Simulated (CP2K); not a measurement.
Consider imidazole at its PBE geometry (Å).

```xyz
9

C    -0.8131   -0.9363    0.0783
C    -0.8997    0.4099   -0.2036
N     0.3986    0.8790   -0.1232
C     1.1996   -0.1889    0.1978
N     0.4961   -1.3028    0.3291
H    -1.6183   -1.6625    0.1182
H    -1.7337    1.0587   -0.4416
H     0.6969    1.8360   -0.2765
H     2.2735   -0.0931    0.3216
```

Method: CP2K XAS_TDP, all-electron GAPW, PBEh(45%), aug-cc-pVDZ, TDA, GW2X-corrected core level, no relativity.

Where do the C K-edge lines lie, and how strong are they?

Leading lines: C1 288.36 eV, C2 288.44 eV and C4 288.58 eV. The leading line of an atom is its first one with 35 % of the strongest within 2.5 eV of its lowest line over the strength cut. Core ionisation energies at this level: C2 292.52, C4 293.25 and C1 292.08 eV.

The first six lines of each atom with a strength over 0.0015:

| atom | energy (eV) | states | strength, one atom | above the computed threshold |
| --- | --- | --- | --- | --- |
| C1 (bonded to C, N and H) | 288.36 | 1 | 0.0527 |  |
|  | 290.34 | 1 | 0.0017 |  |
|  | 290.39 | 1 | 0.0050 |  |
|  | 290.87 | 1 | 0.0048 |  |
|  | 291.78 | 1 | 0.0021 |  |
|  | 291.88 | 1 | 0.0020 |  |
| C2 (bonded to C, N and H) | 288.44 | 1 | 0.0505 |  |
|  | 290.29 | 1 | 0.0099 |  |
|  | 291.18 | 1 | 0.0035 |  |
|  | 291.44 | 1 | 0.0017 |  |
|  | 292.13 | 1 | 0.0029 |  |
|  | 292.20 | 1 | 0.0016 |  |
| C4 (bonded to 2 N and H) | 288.58 | 1 | 0.0560 |  |
|  | 291.06 | 1 | 0.0090 |  |
|  | 291.96 | 1 | 0.0048 |  |
|  | 292.80 | 1 | 0.0047 |  |
|  | 294.00 | 1 | 0.0121 | yes |
|  | 294.38 | 1 | 0.0105 | yes |

Lines are vertical, at one geometry, with no vibrational structure. GW2X ionisation energies and lines can be off by 1 to 2 eV either way, and a good line position may hide errors that cancel. These values hold no scalar relativity, about 0.1 eV for C 1s. Rydberg lines, and the discretised continuum above threshold, depend on the basis and the box.

Measured cost: 26 s on 2 threads of Arm Neoverse V1, shared host (CP2K, core-level spectrum, PBEh(45%), all-electron, C3H4N2, 9 atoms, basis aug-cc-pVDZ).

[Banner, clock and machine lines of the logs are left out without a mark of their own.]

[Logs are printed without paths, hosts, clocks, repeated set-up lines and the standing remarks that a program may print on its own settings, such as how far it seeks lower states.]

[Hosts, paths, dates, database ids (printed as entryN), source tags and the programs' standing remarks are cut or masked in the printed files.]
